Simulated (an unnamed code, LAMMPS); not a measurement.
# A ladder of settings on liquid (Rb,Cs)F at 1080 K (72 atoms), part 3 of 3

One fixed geometry of liquid (Rb,Cs)F at 1080 K (72 atoms) is solved on a ladder of settings.

unnamed code; Kohn-Sham DFT, PBE, PAW (set soft_2), plane waves.

The cell: 18 Rb, 18 Cs and 36 F. The network of bonds at the start is that of the classical potential that made the cell. The ion parameters were fitted for water, not for melts. Sampling is at Γ alone, for a cell whose shortest periodic width is 14 Å. The levels lack spin–orbit coupling.

So far. Step 6 (Charge -1 (smearing 0.025 eV, spin polarised)): Forces differ from the reference by 17 meV/Å r.m.s., 6.3 % of their size. The charged cell sits on a uniform background, and 2 levels, counted over both spins, are partly filled, with a moment of 0.00 μB; smearing, self-interaction or a start without moments can each leave the charge so. Step 7 (Functional revPBE): Forces differ from the reference by 42 meV/Å r.m.s., 15 % of their size; the pressure by +0.98 GPa and the gap by +0.18 eV.

## 9. What the reference run shows

The comparisons rest on this run, so its electronic structure is set out here.

Neighbours are counted within 3.52 Å (F-Cs), 3.52 Å (F-Rb).

Length of the force by element and coordination:

```csv
element,coordination,atoms,mean length of the force (eV/Å),spread,least,most
Cs,all,18,0.470,0.215,0.226,1.16
Cs,3,4,0.4,0.0706,0.315,0.503
Cs,4,12,0.457,0.147,0.244,0.712
Cs,5,2,0.692,0.466,0.226,1.16
F,all,36,0.384,0.187,0.0961,0.964
F,2,1,0.651,0,0.651,0.651
F,3,8,0.395,0.128,0.204,0.651
F,4,18,0.419,0.211,0.0961,0.964
F,5,7,0.278,0.109,0.106,0.432
F,6,2,0.264,0.129,0.135,0.393
Rb,all,18,0.478,0.254,0.124,0.996
Rb,3,4,0.419,0.129,0.233,0.540
Rb,4,7,0.446,0.232,0.124,0.730
Rb,5,7,0.545,0.308,0.187,0.996
```

Löwdin charges by element and coordination (they lack the spilled electrons, 0.052 e an atom on average):

```csv
element,coordination,atoms,mean charge (e),spread,least,most
Cs,all,18,0.928,0.0095,0.914,0.951
Cs,3,4,0.934,0.0094,0.925,0.947
Cs,4,12,0.926,0.0091,0.914,0.951
Cs,5,2,0.931,0.0059,0.925,0.936
F,all,36,-0.795,0.0036,-0.802,-0.786
F,2,1,-0.791,0,-0.791,-0.791
F,3,8,-0.796,0.0032,-0.802,-0.791
F,4,18,-0.796,0.0035,-0.802,-0.791
F,5,7,-0.792,0.0027,-0.795,-0.786
F,6,2,-0.793,7.0e-4,-0.793,-0.792
Rb,all,18,0.871,0.0088,0.851,0.888
Rb,3,4,0.879,0.0062,0.871,0.888
Rb,4,7,0.872,0.0093,0.851,0.881
Rb,5,7,0.865,0.0041,0.856,0.869
```

States in the cell by windows of 1 eV, zero at the Fermi level; the larger projections on atomic orbitals stand beside the total:

```csv
from (eV),to (eV),total,F p,Cs p,Rb p
-14,-11,0.0,0.0,0.0,0.0
-11,-10,12.2,0.0,0.1,11.9
-10,-9,70.0,0.6,0.4,68.6
-9,-8,25.9,0.3,0.1,25.3
-8,-7,20.0,0.4,19.2,0.1
-7,-6,76.2,2.2,72.6,0.5
-6,-5,11.9,0.5,11.3,0.0
-5,-3,0.0,0.0,0.0,0.0
-3,-2,1.3,1.2,0.0,0.0
-2,-1,136.0,129.7,1.6,0.6
-1,0,77.0,73.4,1.5,0.2
0,1,1.7,1.7,0.0,0.0
1,3,0.0,0.0,0.0,0.0
3,4,3.5,0.1,0.0,0.0
4,5,20.6,0.7,0.3,0.2
```

The curve was stored every 0.10 eV, coarse against its broadening of 0.08 eV, so these counts are rough.

With fixed occupations the program's Fermi level is the highest filled level; weight inside the gap is the broadening of levels at its edges.

Between -26 and -14 eV lie 141 more states.

The levels nearest the highest filled one (over half full), pooled over k-points and spins:

```csv
level less the highest filled one (eV),occupation
-0.516,2
-0.449,2
-0.433,2
-0.104,2
-0.0043,2
0,2
3.21,0
3.98,0
4.12,0
4.17,0
4.31,0
4.35,0
```

Electrostatic potential energy in the ab plane at fractional z = 0.000, with atoms of Rb and Cs and F within 0.2 Å of it. With pseudopotentials it is smooth inside the atoms' cores, unlike the true potential.

Values in eV, 13 rows by 16 columns, each cell a mean:
```
-15 -20 -15   3   6   6   6   5   4   5   6   7   8   2 -16   5
 -5 -14  -6   5   6   6   3  -8 -12   0   5   5   6   7   6   6
  3   5   6   6   6   6   0 -20 -21  -9   5   6   6   6   7   8
-25  -6   6   3   4   6   5  -5  -9   2   5  -9   5   6   6   6
  4   6  -5 -18 -12   4   3   6   6   6   4 -17   3   0 -10  -3
  3   4  -8 -21 -16   3   6   6   5   5   6   6   5 -11 -21 -16
  5   6   4   0   2   5   6   6   4  -2  -9   1   4   1  -6   0
  8   8   7   7   6   7   8   8   5 -13 -26  -4   5   7  -9   1
  8   8   8   7   6   7   0  -9   7   2   0   4   7   7 -13  -1
  8   8   8   7   5   6   8   6   3   2   6   8   7   5   5   6
  6   8   8   6   4   5   6  -1 -19 -18   0   6   4 -15 -21  -1
  5   6   6   5   3   5   6   0 -17 -17   1   6   3 -18 -24  -3
  0  -6   0   4   5   6   7   6   3   3   6   7   7   5   4   5
```
Columns run along a (13.6 Å; values clipped at the 3rd and 97th percentile), rows up along b (13.6 Å). Atoms in or near the plane, at fractional coordinates: Rb at (0.88, 0.14), Cs at (0.51, 0.81), Cs at (0.55, 0.15), Cs at (0.09, 0.94), F at (0.91, 0.37), F at (0.04, 0.73), F at (0.71, 0.68).

ELF in the ab plane at fractional z = 0.000, with atoms of Rb and Cs and F within 0.2 Å of it. It is the smooth field of the valence electrons, not physical close to the nuclei.

Values, 13 rows by 16 columns, each cell a mean:
```
0.76 0.32 0.83 0.41 0.01 0.00 0.02 0.12 0.17 0.04 0.02 0.01 0.07 0.65 0.79 0.30
0.58 0.71 0.74 0.20 0.00 0.01 0.40 0.79 0.81 0.62 0.05 0.02 0.03 0.26 0.46 0.12
0.42 0.30 0.07 0.01 0.00 0.02 0.59 0.67 0.38 0.77 0.09 0.07 0.03 0.01 0.02 0.17
0.73 0.68 0.12 0.33 0.21 0.05 0.21 0.47 0.68 0.31 0.40 0.69 0.45 0.04 0.07 0.41
0.33 0.23 0.58 0.73 0.75 0.22 0.71 0.44 0.05 0.05 0.57 0.71 0.45 0.42 0.77 0.45
0.32 0.13 0.80 0.59 0.81 0.22 0.24 0.13 0.01 0.02 0.11 0.20 0.13 0.80 0.61 0.84
0.11 0.02 0.23 0.49 0.44 0.06 0.01 0.01 0.05 0.57 0.70 0.36 0.05 0.41 0.53 0.44
0.11 0.00 0.01 0.01 0.00 0.05 0.31 0.35 0.13 0.78 0.85 0.63 0.04 0.32 0.62 0.55
0.12 0.02 0.04 0.01 0.03 0.10 0.70 0.78 0.26 0.23 0.36 0.12 0.02 0.38 0.71 0.65
0.02 0.28 0.44 0.08 0.05 0.03 0.30 0.33 0.31 0.35 0.08 0.24 0.08 0.12 0.22 0.11
0.02 0.24 0.38 0.09 0.06 0.03 0.04 0.48 0.64 0.67 0.50 0.04 0.20 0.75 0.72 0.53
0.03 0.05 0.03 0.07 0.20 0.10 0.25 0.38 0.69 0.71 0.51 0.02 0.29 0.76 0.66 0.57
0.46 0.75 0.55 0.08 0.04 0.05 0.17 0.07 0.40 0.34 0.06 0.03 0.02 0.23 0.33 0.09
```
Columns run along a (13.6 Å), rows up along b (13.6 Å). Atoms in or near the plane, at fractional coordinates: Rb at (0.88, 0.14), Cs at (0.51, 0.81), Cs at (0.55, 0.15), Cs at (0.09, 0.94), F at (0.91, 0.37), F at (0.04, 0.73), F at (0.71, 0.68).

Mean Löwdin charges: Cs +0.93, F -0.80, Rb +0.87 e (they miss 0.65 % of the electrons, so they add up to more than the cell's charge).

## 10. Distances and neighbours

Bonds and neighbours are counted at the geometry of the runs.

Density 3.03 g/cm³, 35.12 Å³ an atom.

g(r), total and by pair (bins of 0.2 Å):

```csv
r (Å),total,F-F,F-Cs,F-Rb,Cs-Cs,Cs-Rb,Rb-Rb
2.50,0.12,0.00,0.23,0.23,0.00,0.00,0.00
2.70,2.49,0.00,4.82,5.15,0.00,0.00,0.00
2.90,2.13,0.00,4.28,4.26,0.00,0.00,0.00
3.10,1.13,0.00,1.80,2.72,0.00,0.00,0.00
3.30,0.95,0.56,1.43,1.26,0.00,0.58,1.09
3.50,0.57,0.90,0.25,0.62,0.00,0.78,0.50
3.70,0.97,1.25,0.70,0.79,0.45,1.13,1.83
3.90,0.94,1.23,0.62,0.20,2.42,1.42,1.60
4.10,0.96,0.92,0.73,0.66,1.85,1.26,1.82
4.30,1.24,2.19,0.26,0.59,2.33,2.03,1.36
4.50,1.07,1.53,0.60,0.61,1.23,1.39,2.15
4.70,1.04,1.62,0.64,0.36,1.66,0.97,2.54
4.90,0.93,1.28,0.39,0.51,1.58,1.95,0.78
5.10,0.98,1.67,0.77,0.60,0.72,1.18,0.47
5.30,0.90,0.94,0.72,0.82,1.10,1.10,1.11
5.50,0.87,0.97,0.67,0.71,0.61,1.32,1.22
5.70,1.03,0.91,1.38,1.14,0.57,0.67,0.95
5.90,1.02,1.02,1.16,1.06,1.42,0.71,0.53
6.10,1.01,0.50,1.79,1.21,0.50,0.50,0.68
6.30,1.06,0.58,1.25,1.61,1.10,0.55,0.94
6.50,0.97,0.62,1.03,1.58,0.88,0.44,0.89
6.70,0.94,0.66,1.01,1.11,1.10,0.97,0.97
```

Bonds by pair of elements; cutoffs follow the first minimum of g(r), held within bounds set by covalent radii, and pairs that aren't listed don't count as bonded:

```csv
pair A-B,cutoff (Å),bonds,mean length (Å),spread (Å),shortest (Å),B about A,A about B
F-Cs,3.52,70,2.94,0.225,2.58,1.94,3.89
F-Rb,3.52,75,2.94,0.233,2.59,2.08,4.17
```

How many atoms have how many bonded neighbours:

```csv
element,mean,2,3,4,5,6
Cs,3.89,0,4,12,2,0
F,4.03,1,8,18,7,2
Rb,4.17,0,4,7,7,0
```

Bond angles, per cent of each kind in bins of 5°:

```csv
angle (°),F-Rb-F,Cs-F-Rb,F-Cs-F,Rb-F-Rb,Cs-F-Cs
60–65,0.8,0.9,0.0,0.0,0.0
65–70,4.0,3.5,1.0,4.5,0.0
70–75,4.8,2.6,5.8,6.0,0.0
75–80,12.9,5.3,5.8,7.5,3.9
80–85,4.8,14.0,9.6,13.4,11.5
85–90,7.3,7.0,6.7,7.5,17.3
90–95,9.7,7.9,8.6,10.4,7.7
95–100,11.3,6.1,7.7,9.0,9.6
100–105,2.4,6.1,10.6,4.5,7.7
105–110,4.8,7.9,3.9,4.5,9.6
110–115,3.2,4.4,8.6,7.5,3.9
115–120,4.8,7.0,7.7,1.5,3.9
120–125,4.0,1.8,1.9,3.0,3.9
125–130,1.6,3.5,3.9,1.5,3.9
130–135,2.4,4.4,2.9,3.0,0.0
135–140,2.4,0.9,1.9,1.5,1.9
140–145,3.2,3.5,1.9,1.5,0.0
145–150,0.8,1.8,2.9,1.5,1.9
150–155,2.4,4.4,2.9,4.5,3.9
155–160,2.4,2.6,1.9,0.0,1.9
160–165,4.8,1.8,1.9,1.5,3.9
165–170,2.4,1.8,0.0,6.0,1.9
170–175,1.6,0.0,1.9,0.0,1.9
175–180,0.8,0.9,0.0,0.0,0.0
```

Bond angles (no mean is given where the spread exceeds 20°):

```csv
angle,count,mean (°),spread (°)
F-Rb-F,124,-,-
Cs-F-Rb,114,-,-
F-Cs-F,104,-,-
Rb-F-Rb,67,-,-
Cs-F-Cs,52,-,-
```

Bond length by coordination (bonds to H left out):

```csv
element,coordination,atoms,mean bond length (Å)
Cs,3,4,2.84
Cs,4,12,2.95
Cs,5,2,3.00
F,2,1,3.1
F,3,8,2.87
F,4,18,2.88
F,5,7,3.06
F,6,2,3.00
Rb,3,4,2.88
Rb,4,7,2.93
Rb,5,7,2.96
```

First main peaks of g(r), for some of the pairs, lie near 2.8 Å (F-Cs) and 2.7 Å (F-Rb). With the cutoffs above, 67 % of Cs atoms have 4, 50 % of F atoms have 4 and 39 % of Rb atoms have 4 and as many 5 bonded neighbours.

Local excerpt of 15 atoms (numbers count through the whole input) about Cs25, which has 3 bonded neighbours where the commonest count for Cs is 4; x, y, z are measured from there.

```csv
atom,x,y,z,distance (Å),bonds,Löwdin charge (e),Fx,Fy,Fz (eV/Å)
Cs25,0.00,0.00,0.00,0.00,3,0.92,0.10,0.34,-0.07
F59,-1.26,-2.29,0.58,2.67,4,-0.80,0.07,-0.04,0.48
F69,-0.44,-0.75,-2.68,2.82,4,-0.80,0.00,0.03,0.34
F68,2.82,-1.75,-0.09,3.32,4,-0.79,-0.22,-0.10,0.06
Rb15,-0.89,-3.27,-1.81,3.84,5,0.86,0.26,-0.44,-0.71
F37,1.40,-0.07,3.61,3.87,4,-0.80,-0.27,-0.17,-0.12
Rb9,3.54,0.53,1.59,3.92,5,0.87,0.07,0.13,-0.14
Cs34,-1.25,-1.52,3.49,4.00,4,0.93,-0.38,-0.08,-0.11
Cs28,2.21,-1.73,-3.05,4.14,4,0.93,0.17,0.32,-0.19
F44,2.35,3.04,1.57,4.15,3,-0.79,0.04,0.01,0.35
F41,-3.58,0.32,2.13,4.18,4,-0.80,-0.02,0.06,0.31
F54,-1.66,3.97,0.92,4.40,4,-0.80,-0.76,-0.20,0.56
Cs29,0.66,4.71,-0.10,4.75,4,0.92,0.64,0.04,-0.26
Cs36,-0.83,1.24,-4.52,4.76,4,0.93,0.42,-0.17,0.32
Cs35,-3.85,-2.80,-0.40,4.78,4,0.92,-0.64,0.00,0.32
```

The column of bonds counts only the pairs F-Cs within 3.52 Å, F-Rb within 3.52 Å; other neighbours, such as metal atoms beside each other in a compound, aren't counted, and periodic images can show an atom twice.

## 11. Results

```
free energy per atom                             : -2639.7581 eV/atom
pressure                                         : -0.4668 GPa
r.m.s. force component                           : 0.2777 eV/Å
gap (highest filled to lowest empty level) : 3.213 eV
wall time of the 5 DFT runs                      : 1.8 min
```

**Reading.** Changes of model move the forces as follows: dispersion D3(BJ)+ATM (1.2 %), charge -1 (smearing 0.025 eV, spin polarised) (6.3 %), functional r2SCAN (500 eV) (9.7 %) and functional revPBE (15 %). No finished run tests a higher cutoff or a denser k-mesh on its own, so convergence there is open.

The highest filled and lowest empty levels differ by 3.21 eV (at Γ alone); a semilocal functional tends to put such gaps too low. In a disordered cell it changes from sample to sample and from frame to frame. With the cutoffs above, 67 % of Cs atoms have 4, 50 % of F atoms have 4 and 39 % of Rb atoms have 4 and as many 5 bonded neighbours.

Caveats: The force components of 0.28 eV/Å r.m.s. reflect the temperature of the frame as well as the gap between the generating potential and DFT. The pressure of a single frame lacks the kinetic term. Charged cells carry a uniform neutralising background, with no correction for images.

Measured cost of this study's runs, whether or not they are used above (CsRbF2, 72 atoms), on shared hosts:

| program | run | level | charge | k-mesh | cutoff | hardware | wall time |
| --- | --- | --- | --- | --- | --- | --- | --- |
| unnamed code | SCF and DOS | PBE | 0 | 1×1×1 | 420 eV | 4 threads of AMD EPYC 9R45 (Zen 5) | 20 s |
| unnamed code | SCF and DOS | r2SCAN | 0 | 1×1×1 | 500 eV | 4 threads of AMD EPYC 9R45 (Zen 5) | 40 s |
| unnamed code | SCF and DOS | PBE+D3(BJ) | 0 | 1×1×1 | 420 eV | 4 threads of AMD EPYC 9R45 (Zen 5) | 15 s |
| unnamed code | SCF and DOS | PBE, spin-polarised | -1 | 1×1×1 | 420 eV | 4 threads of AMD EPYC 9R45 (Zen 5) | 23 s |
| unnamed code | SCF and DOS | revPBE | 0 | 1×1×1 | 420 eV | 4 threads of AMD EPYC 9R45 (Zen 5) | 13 s |

[Logs are printed without paths, hosts, clocks, repeated set-up lines and the standing remarks that a program may print on its own settings, such as how far it seeks lower states.]

[Hosts, paths, dates, database ids (printed as entryN), source tags and the programs' standing remarks are cut or masked in the printed files.]
